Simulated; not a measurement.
## From PBE to G0W0: HfSeS (2H monolayer (Janus))

How far does one-shot GW move the PBE gap of HfSeS (2H monolayer (Janus))?

Calculated with an electronic-structure code; PBE, then G0W0 on it, plane waves, PAW.

**1. Starting point**

The cell holds 3 atoms: 1 Hf, 1 S and 1 Se. Cell: a = 3.612 Å, b = 3.612 Å, c = 29.700 Å, α = 90.0°, β = 90.0°, γ = 120.0°. Vacuum lies along c.

As a file:

```cif
data_structure
_symmetry_space_group_name_H-M 'P 1'
_symmetry_Int_Tables_number 1
_cell_length_a 3.6118
_cell_length_b 3.6118
_cell_length_c 29.7000
_cell_angle_alpha 90.000
_cell_angle_beta 90.000
_cell_angle_gamma 120.000
_cell_volume 335.53
loop_
_atom_site_label
_atom_site_type_symbol
_atom_site_fract_x
_atom_site_fract_y
_atom_site_fract_z
_atom_site_occupancy
Hf1 Hf 0.33333 0.66667 0.50392 1
S2 S 0.66667 0.33333 0.55456 1
Se3 Se 0.66667 0.33333 0.44544 1
```

The structure was relaxed with PBE. The runs that relaxed it are not among those shown. Spin-orbit coupling is left out unless a step names it. The default PAW set here is soft_2. Its files were made with PBE. The Coulomb interaction is cut off across the vacuum.

**2. The PBE band structure**

Levels along a band path and on the mesh show where this functional puts the band edges.

This step: DFT, PBE, plane waves, PAW.

The input, input.yaml:

```yaml
crystal:
  lattice:
    - [3.6118095784, 0.0, 0.0]
    - [-1.8059047892, 3.1279188485, 0.0]
    - [0.0, 0.0, 29.7]
  atoms:
    - { symbol: Hf, position: [0.3333333333, 0.6666666667, 0.5039189621] }
    - { symbol: S, position: [0.6666666667, 0.3333333333, 0.5545646135] }
    - { symbol: Se, position: [0.6666666667, 0.3333333333, 0.4454353865] }
  periodic: [true, true, false]
kpoints:
  mp_grid: { grid: [6, 6, 1] }
  band_path:
    path:
      - [0, 0, 0]
      - [0.5, 0, 0]
      - [0.3333333333333, 0.3333333333333, 0]
      - [0, 0, 0]
    npoints: 10
hamiltonian:
  xc: pbe
scf:
  occupations: { method: fermi_dirac, width: 0.02 }
  n_extra_bands: 5
output:
  eigenvalues: true
  write_density: true
  write_potential: true
  elf: true
  volumetric_format: npy
```

Command:

```console
> dft run input.yaml --threads 8 --pin off --max-ram 13824MiB --backend cpu --events-out ev --progress --plain --runs-dir out
```

Numbers of over 12 decimals in the logs are rounded to 6 here.

Output:

```text
scf.n_extra_bands = 5 over 24 filled bands (N_el = 48.0): the run solves 29 bands
Engine: dft, aarch64-unknown-linux-gnu
Pseudopotentials: kind: paw
Pseudopotential: Hf, paw, valence charge 26, recommended cutoff 420 eV (normal), Hf.paw
Pseudopotential: S, paw, valence charge 6, recommended cutoff 420 eV (normal), S.paw
Pseudopotential: Se, paw, valence charge 16, recommended cutoff 420 eV (normal), Se.paw
Functional definition: PBE
  parameter kappa = 0.804
  parameter beta = 0.066725
  exchange = pbe_x(kappa = kappa, mu = beta*pi^2/3)
  correlation = pbe_c(beta = beta)
Crystal: 3 atoms, lattice volume = 335.534 Å³
Basis set: ecut = 420 eV, 6435 PW (Γ)
Bands: 29, of which v1, the nominal top of the filled ones, is band 24 counted from 1 (23 counted from 0)
Symmetry: 6 space group operations
Space group: P3m1 (ITA 156), of the structure as read, at distance tolerance 6.9e-5 Å
k-points: 7 of 36 (time reversal used)
Non-local potential: Hf, projectors of the file, l = 0: 3, l = 1: 2, l = 2: 2, l = 3: 3
Non-local potential: S, projectors of the file, l = 0: 2, l = 1: 2, l = 2: 2
Non-local potential: Se, projectors of the file, l = 0: 2, l = 1: 2, l = 2: 3, l = 3: 1
PAW form: soft (Blöchl's): semilocal exchange-correlation on the pseudo side does not see the compensation charge
PAW one-centre angular grid: Hf, 590 points (default); XC on 64 Gauss nodes
PAW one-centre angular grid: S, 110 points (default); XC on 64 Gauss nodes
PAW one-centre angular grid: Se, 590 points (default); XC on 64 Gauss nodes
Initial density: superposition of atomic densities (neutral atoms: chi_scale 0, normalization atom), corrected by the library's trained network
Initial wavefunctions: pseudopotential atomic-orbital guess
Functional: x = pbe(κ = 0.804, μ = 0.219515), c = pbe(β = 0.066725)
SCF iter   1: F=—  HF=-22096.283901 eV  |F-HF|=—  |Δ(HF+E_count)|=         —  Δρ=1.83e-3  dr2=3.70e-2  ethr=1.77e-3  ⟨swp⟩=14.0  Hψ=1310  notcnv=0
preconditioner: auto → Resta (q_TF=auto, 1.973 Å⁻¹)  ε∞=1.9  [insulator: Δε(μ)=1.062 eV  Ē_g=11.841 eV  σ=0.020 eV  W_gap=1.00  n_scr=18 (ndim 8)  ℏωp=11.1 eV  f_vac=0.773  D(μ)=0.00/eV (n_scr^D=0)  ε∞_Penn≈1.9  vacuum switching on, ρ_ref=1.0e-2 e/Å³]
SCF iter   2: F=—  HF=-22096.299597 eV  |F-HF|=—  |Δ(HF+E_count)|=   1.57e-2  Δρ=2.07e-3  dr2=1.30e-1  ethr=7.70e-5  ⟨swp⟩=4.9  Hψ=547  notcnv=0  defer=6
SCF iter   3: F=—  HF=-22096.288569 eV  |F-HF|=—  |Δ(HF+E_count)|=   1.10e-2  Δρ=7.96e-4  dr2=3.13e-3  ethr=7.70e-5  ⟨swp⟩=3.7  Hψ=309  notcnv=0  defer=6
SCF iter   4: F=—  HF=-22096.290475 eV  |F-HF|=—  |Δ(HF+E_count)|=   1.91e-3  Δρ=3.74e-4  dr2=1.80e-3  ethr=6.53e-6  ⟨swp⟩=3.4  Hψ=472  notcnv=0  defer=6
SCF iter   5: F=—  HF=-22096.290215 eV  |F-HF|=—  |Δ(HF+E_count)|=   2.60e-4  Δρ=1.10e-4  dr2=4.95e-5  ethr=3.76e-6  ⟨swp⟩=2.6  Hψ=281  notcnv=0  defer=6
SCF iter   6: F=—  HF=-22096.290194 eV  |F-HF|=—  |Δ(HF+E_count)|=   2.02e-5  Δρ=4.66e-5  dr2=8.15e-6  ethr=1.03e-7  ⟨swp⟩=3.1  Hψ=426  notcnv=0  defer=6
SCF iter   7: F=—  HF=-22096.290201 eV  |F-HF|=—  |Δ(HF+E_count)|=   6.67e-6  Δρ=1.47e-5  dr2=1.54e-6  ethr=1.70e-8  ⟨swp⟩=3.0  Hψ=392  notcnv=0  defer=6
SCF iter   8: F=—  HF=-22096.290201 eV  |F-HF|=—  |Δ(HF+E_count)|=   1.53e-7  Δρ=5.75e-6  dr2=1.88e-7  ethr=3.22e-9  ⟨swp⟩=3.4  Hψ=398  notcnv=0  defer=6
SCF iter   9: F=-22096.290201 eV  HF=-22096.290201 eV  |F-HF|=7.57e-10  |Δ(HF+E_count)|=   4.56e-8  Δρ=1.34e-6  dr2=7.98e-9  ethr=2.08e-10  ⟨swp⟩=11.0  Hψ=818  notcnv=0
SCF 1 converged in 9 iterations: F = -22096.290201 eV  dr2 = 7.98e-9
  greatest PAW one-centre occupation: 1.000 electrons in one spin orbital (limit 2), on the Se atom at site 2 (counted from 0), in its partial waves of l = 2
NSCF: frozen V_eff on 31 k-points
WARN: The output density's exchange-correlation potential varies sharply where the density is thin. Do not read a vacuum level from v_tot or v_xc, or from such a field of the output density. On a cell that repeats whose density bears no net charge and no dipole along the vacuum's axis use v_es (v_loc + v_h of the components); under efield.dipole_correction with no amplitude use v_es + v_field, which holds any externa [...]
SCF converged after 9 iterations
Free energy (F): -22096.290201 eV
Harris-Foulkes:  -22096.290201 eV  (|F-HF|=7.57e-10)
Internal energy: -22096.290201 eV  (E = F + TS)
E sigma→0 (E₀):  -22096.290201 eV
Fermi energy:    -6.077145 eV
--- Per-component energies (eV) ---
  E_band       = -1312.381174
  E_kinetic    = 646.080065
  E_local      = -120636.297873  (includes V_loc(G=0)·N_el)
  E_nonlocal   = -1811.715300
  E_hartree    = 59650.237733
  E_xc         = -500.795706
  E_vxc        = -451.011814  (∫ρ·V_xc dr)
  E_paw        = -9437.845589  (= ΣΔE_a)
  E_vpaw       = 1640.082826  (= ΣTr[D̂ρ^β])
  E_aug_tail   = -0.000572  (compensation charges beyond the density's cutoff)
  E_ewald      = 49994.047040
  E_smearing   = -0.000000  (= −TS)
  E_closure    = 0.000000  (closes the sum)
  Σ components = -22096.290201   (vs F -22096.290201, Δ=0.00e0)
--- Band table (eV; the first three rows and the last of 7) ---
  k-point 0: bands = [... 20 lower, -8.1646, -6.9619, -6.5833, -6.5833, -3.9804, -2.4676, -2.4676, -2.3292, ... 1 higher]
  k-point 1: bands = [... 20 lower, -8.0901, -7.6680, -6.8753, -6.6885, -4.5701, -2.6706, -2.5046, -2.2704, ... 1 higher]
  k-point 2: bands = [... 20 lower, -8.9344, -8.2382, -6.9844, -6.8510, -5.4881, -2.3697, -2.2662, -1.6838, ... 1 higher]
  k-point 6: bands = [... 20 lower, -9.1562, -8.9633, -8.1812, -7.0395, -4.7233, -3.2627, -1.2034, -1.0668, ... 1 higher]
```

The job ended after 2.9 s (8 threads of Arm Neoverse V1, shared host; peak memory 0.82 GiB).

This step gave:

```
filled bands                    : 24
gap                             : 0.9805 eV
valence top at                  : k = (0.100, 0.100, 0.000)
conduction bottom at            : k = (0.400, 0.000, 0.000)
least direct gap                : 1.292 eV
cell height                     : 29.70 Å
thickness between outer atoms   : 3.241 Å
ionisation potential (top face) : 6.545 eV
electron affinity (top face)    : 5.564 eV
```

Over mesh and path the gap is 0.981 eV, from k = (0.100, 0.100, 0.000) to k = (0.400, 0.000, 0.000). The least direct gap found is 1.292 eV, at k = (0.400, 0.000, 0.000). On the 6×6×1 mesh alone the same run gives 1.015 eV, so that mesh misses an edge of PBE: 1.015 − 0.981 = +0.034 eV. The program's warnings for this run: xc potential rough in thin density.

The electronic bands at the labelled points (eV, zero at the top of the highest nominally filled band):

| point | band 21 | band 22 | band 23 | band 24 | band 25 | band 26 | band 27 | band 28 |
| --- | --- | --- | --- | --- | --- | --- | --- | --- |
| Γ | -1.60 | -0.39 | -0.01 | -0.01 | 2.59 | 4.10 | 4.10 | 4.24 |
| halfway | -1.76 | -1.55 | -0.42 | -0.21 | 1.46 | 4.05 | 4.07 | 4.57 |
| M | -2.56 | -1.84 | -0.35 | -0.32 | 1.00 | 4.52 | 4.70 | 5.01 |
| halfway | -2.51 | -1.90 | -1.30 | -0.37 | 1.42 | 3.99 | 5.03 | 5.51 |
| K | -2.59 | -2.39 | -1.61 | -0.47 | 1.85 | 3.31 | 5.37 | 5.50 |
| halfway | -2.07 | -1.65 | -0.84 | -0.06 | 1.38 | 3.82 | 4.30 | 4.63 |
| Γ | -1.60 | -0.39 | -0.01 | -0.01 | 2.59 | 4.10 | 4.10 | 4.24 |

ELF in the ca plane at fractional y = 0.333, with atoms of S and Se within 0.2 Å of it. It is the smooth field of the valence electrons, not physical close to the nuclei.

Values, 5 rows by 16 columns, each cell a mean:
```
0.00 0.00 0.01 0.22 0.71 0.75 0.69 0.26 0.76 0.82 0.59 0.10 0.00 0.00 0.00 0.00
0.00 0.00 0.03 0.38 0.84 0.48 0.58 0.34 0.52 0.63 0.77 0.20 0.01 0.00 0.00 0.00
0.00 0.00 0.01 0.24 0.73 0.74 0.69 0.27 0.75 0.81 0.61 0.11 0.00 0.00 0.00 0.00
0.00 0.00 0.00 0.02 0.19 0.40 0.34 0.14 0.33 0.36 0.12 0.01 0.00 0.00 0.00 0.00
0.00 0.00 0.00 0.02 0.15 0.35 0.30 0.13 0.28 0.30 0.09 0.01 0.00 0.00 0.00 0.00
```
Columns run along c (16.0 Å, from fractional 0.26 to 0.80 of the cell), rows up along a (3.6 Å). Atoms in or near the plane, at fractional coordinates: S at (0.55, 0.67), Se at (0.45, 0.67).

Electrostatic potential energy in the ca plane at fractional y = 0.333, with atoms of S and Se within 0.2 Å of it. With pseudopotentials it is smooth inside the atoms' cores, unlike the true potential.

Ten even steps from '0' (-31 eV) to '9' (0 eV), each cell a mean:
```
99999999999998534677777645799999999999999999
99999999999985233268885100279999999999999999
99999999999983365248883000069999999999999999
99999999999984354258884000079999999999999999
99999999999996322367776311589999999999999999
99999999999998766776667777899999999999999999
99999999999999998875446789999999999999999999
99999999999999999865346789999999999999999999
99999999999999888876557788999999999999999999
```
Columns run along c (16.0 Å, from fractional 0.26 to 0.80 of the cell; values clipped at the 3rd and 97th percentile), rows up along a (3.6 Å). Atoms in or near the plane, at fractional coordinates: S at (0.55, 0.67), Se at (0.45, 0.67).

**3. The quasiparticle correction**

G0W0 replaces the xc potential by a self-energy built once from the orbitals of the start. Levels are corrected in the window of bands that the input names, at points of the mesh.

This step: G0W0 on PBE, plane waves, PAW.

input.yaml, the sections that differ from step 2:

```yaml
kpoints:
  mp_grid: { grid: [6, 6, 1] }
scf:
  occupations: { method: fixed }
  convergence: { dr2_threshold: 1.0e-10 }
gw:
  n_empty_bands: 446
  ecut_chi: 70.0
  qp_bands: [v2, c2]
  qp_kpoints: band_edges
  screening: { model: contour_deformation }
# crystal, hamiltonian: as in step 2
# output: removed
```

Output:

```text
[...]
Crystal: 3 atoms, lattice volume = 335.534 Å³
Basis set: ecut = 420 eV, 6435 PW (Γ)
Bands: 29, of which v1, the nominal top of the filled ones, is band 24 counted from 1 (23 counted from 0)
Symmetry: 6 space group operations
[...]
k-points: 7 of 36 (time reversal used)
[...]
SCF iter   1: F=—  HF=-22096.283075 eV  |F-HF|=—  |Δ(HF+E_count)|=         —  Δρ=1.83e-3  dr2=3.60e-2  ethr=1.77e-3  ⟨swp⟩=6.9  Hψ=905  notcnv=0  defer=19
[...]
SCF iter  13: F=-22096.290201 eV  HF=-22096.290201 eV  |F-HF|=9.09e-11  |Δ(HF+E_count)|=  6.55e-11  Δρ=3.45e-8  dr2=2.15e-11  ethr=1.00e-12  ⟨swp⟩=2.0  Hψ=450  notcnv=0
SCF 1 converged in 13 iterations: F = -22096.290201 eV  dr2 = 2.15e-11
[...]
NSCF: frozen V_eff on 7 k-points
G₀W₀ screening: q 1/7
[... further progress lines ...]
SCF converged after 13 iterations
Free energy (F): -22096.290201 eV
[...]
Internal energy: -22096.290201 eV  (E = F + TS)
E sigma→0 (E₀):  -22096.290201 eV
Fermi energy:    -6.583236 eV
[...]
--- Band table (eV; the first three rows and the last of 7) ---
  k-point 0: bands = [... 20 lower, -8.1646, -6.9619, -6.5832, -6.5832, -3.9804, -2.4675, -2.4675, -2.3292, ... 1 higher]
  k-point 1: bands = [... 20 lower, -8.0900, -7.6680, -6.8753, -6.6885, -4.5701, -2.6706, -2.5046, -2.2703, ... 1 higher]
  k-point 2: bands = [... 20 lower, -8.9344, -8.2382, -6.9843, -6.8509, -5.4880, -2.3697, -2.2662, -1.6838, ... 1 higher]
  k-point 6: bands = [... 20 lower, -9.1562, -8.9633, -8.1812, -7.0394, -4.7232, -3.2627, -1.2033, -1.0668, ... 1 higher]
--- G₀W₀: contour deformation, 7 samples at zero and on the imaginary axis and 2 off it, 36 q-points, 446 empty bands' worth ---
  eigenvalues of the whole cell's RPA ε∞ on this k-mesh (on a slab, of 1 + 4πα/V) = 1.1706, 3.1414, 3.1414; static W/v taken at q = 0 is 0.521186
  gw.qp_kpoints: band_edges: 7 of 7 stored k-points solved, in 1 pass; an edge of the gap read off the rows below is read off those points alone
    ik  band        ε_KS         Σx   Σc(E_QP)       V_xc       Z   E_QP_lin       E_QP  E_QP is
     0    23     -6.5832   -17.8530     1.4164   -16.0014  0.7046    -7.0315    -7.0184  root
     0    24     -6.5832   -17.8530     1.4164   -16.0014  0.7046    -7.0315    -7.0184  root
     0    25     -3.9804    -9.8694    -4.5241   -14.9803  0.6881    -3.3710    -3.3936  root
     0    26     -2.4675   -11.7826    -4.0078   -16.4918  0.7257    -1.7100    -1.7661  root
     1    23     -6.8753   -17.6429     1.5321   -15.6467  0.6981    -7.3557    -7.3393  root
     1    24     -6.6885   -17.3434     2.0583   -14.7003  0.6990    -7.3018    -7.2733  root
     1    25     -4.5701   -10.1098    -4.3258   -15.0068  0.6889    -3.9701    -3.9988  root
     1    26     -2.6706   -10.5337    -4.0938   -15.2896  0.7172    -1.9711    -2.0084  root
     2    23     -6.9843   -17.7134     1.7660   -15.4391  0.6959    -7.5139    -7.4926  root
     2    24     -6.8509   -17.5672     2.1540   -14.8382  0.6914    -7.4539    -7.4259  root
     2    25     -5.4880    -9.4426    -3.8901   -13.8458  0.7151    -4.9561    -4.9749  root
     2    26     -2.3697   -11.4868    -5.0125   -17.2322  0.7030    -1.5782    -1.6367  root
     3    23     -6.9176   -17.8214     1.8740   -15.4242  0.6982    -7.4625    -7.4408  root
     3    24     -6.8923   -17.8016     2.1787   -15.0611  0.6891    -7.4807    -7.4541  root
     3    25     -5.5678    -9.3342    -3.6023   -13.3813  0.7168    -5.1099    -5.1230  root
     3    26     -2.0468   -11.9955    -5.4754   -18.2121  0.6858    -1.2329    -1.3056  root
     4    23     -7.4091   -17.3611     1.9641   -14.8750  0.6792    -7.9606    -7.9312  root
     4    24     -6.6285   -17.6431     2.0312   -15.0475  0.6985    -7.2184    -7.1929  root
     4    25     -5.1886   -10.0300    -4.0748   -14.6685  0.7078    -4.6000    -4.6249  root
     4    26     -2.7448   -10.2539    -4.4400   -15.3553  0.7184    -2.0485    -2.0835  root
     5    23     -7.8132   -16.9771     2.1537   -14.2968  0.6501    -8.3577    -8.3398  root
     5    24     -6.8828   -17.8937     2.1732   -15.1649  0.6894    -7.4641    -7.4384  root
     5    25     -5.2388    -9.9878    -3.9216   -14.4346  0.7099    -4.6930    -4.7136  root
     5    26     -2.4414   -10.8196    -5.2524   -16.7660  0.7161    -1.6865    -1.7473  root
     6    23     -8.1812   -17.4238     2.6239   -14.2003  0.6500    -8.7591    -8.7809  root
     6    24     -7.0394   -18.1125     2.2396   -15.3321  0.6832    -7.6063    -7.5803  root
     6    25     -4.7232   -10.1859    -4.3187   -15.0613  0.6935    -4.1371    -4.1664  root
     6    26     -3.2627   -10.0416    -5.1583   -15.8828  0.7632    -2.5261    -2.5797  root
```

Elapsed: 2.7 min, on 8 threads; peak memory 7.3 GiB; 21 min of CPU time.

Numbers from this step:

```yaml
bands_summed: 470
plane_waves_in_the_screening_matrix: 479
q_points_in_the_mesh: 36
g0w0_gap_over_the_corrected_points: 1.895 eV
k_of_the_valence_top: 0, 0, 0
k_of_the_conduction_bottom: 0, -0.5, 0
starting_gap_on_the_mesh: 1.015 eV
z_at_the_valence_top: 0.7046
z_at_the_conduction_bottom: 0.7168
least_direct_g0w0_gap_over_the_corrected_points: 2.318 eV
```

Over all 7 irreducible mesh points the G0W0 gap is 1.895 eV, from k = Γ to k = (0.000, -0.500, 0.000). The PBE gap of this run on the mesh is 1.015 eV. The two states that bound the G0W0 gap lie that far apart at the start, so the correction of the gap is 1.895 − 1.015 = +0.880 eV.

Labels follow the order of the start: v1 is the top filled band, c1 the lowest empty one; levels that stay degenerate share a row, the window can cut a multiplet, doubted levels are not marked in this list, bands outside the window were not corrected, and the list may be a part of the corrected levels. Levels before and after the correction, in eV, zero at the valence-band top of each column:

|  | conduction bottom | valence top |
| --- | --- | --- |
| Kohn-Sham | 1.02 | 0.00 |
| G0W0 | 1.90 | 0.00 |

|  | level | occupation | energy (eV) |
| --- | --- | --- | --- |
| Kohn-Sham | Γ v2-v1 | 2 | 0.000 |
| Kohn-Sham | Γ c1 | 0 | 2.603 |
| Kohn-Sham | Γ c2 | 0 | 4.116 |
| Kohn-Sham | (0 -0.5 0) v2 | 2 | -0.334 |
| Kohn-Sham | (0 -0.5 0) v1 | 2 | -0.309 |
| Kohn-Sham | (0 -0.5 0) c1 | 0 | 1.015 |
| Kohn-Sham | (0 -0.5 0) c2 | 0 | 4.536 |
| G0W0 | Γ v2-v1 | 2 | 0.000 |
| G0W0 | Γ c1 | 0 | 3.625 |
| G0W0 | Γ c2 | 0 | 5.252 |
| G0W0 | (0 -0.5 0) v2 | 2 | -0.422 |
| G0W0 | (0 -0.5 0) v1 | 2 | -0.436 |
| G0W0 | (0 -0.5 0) c1 | 0 | 1.895 |
| G0W0 | (0 -0.5 0) c2 | 0 | 5.713 |

The parts of the quasiparticle energy for the two states that bound the G0W0 gap, in eV on the run's own scale (QP = start + Σx + Σc − Vxc, with Σc at the quasiparticle energy):

| edge | k | band | start | Σx | Σc | Vxc | Z | QP |
| --- | --- | --- | --- | --- | --- | --- | --- | --- |
| valence top | Γ | 23 | −6.583 | −17.853 | 1.416 | −16.001 | 0.705 | −7.018 |
| conduction bottom | (0.000, -0.500, 0.000) | 25 | −5.568 | −9.334 | −3.602 | −13.381 | 0.717 | −5.123 |

(Continued in part 2 of 2.)

[Paths, hosts, dates, memory and timing lines, banners, echoed tables and standing remarks are left out of the program output.]

[Logs are printed without paths, hosts, clocks, repeated set-up lines and the standing remarks that a program may print on its own settings, such as how far it seeks lower states.]

[Runs of the session that timed out or met a known fault of the program may be left out.]

[Cells called generated may have been cut or substituted from an entry of the Crystallography Open Database or the Materials Project.]

[Hosts, paths, dates, database ids (printed as entryN), source tags and the programs' standing remarks are cut or masked in the printed files.]
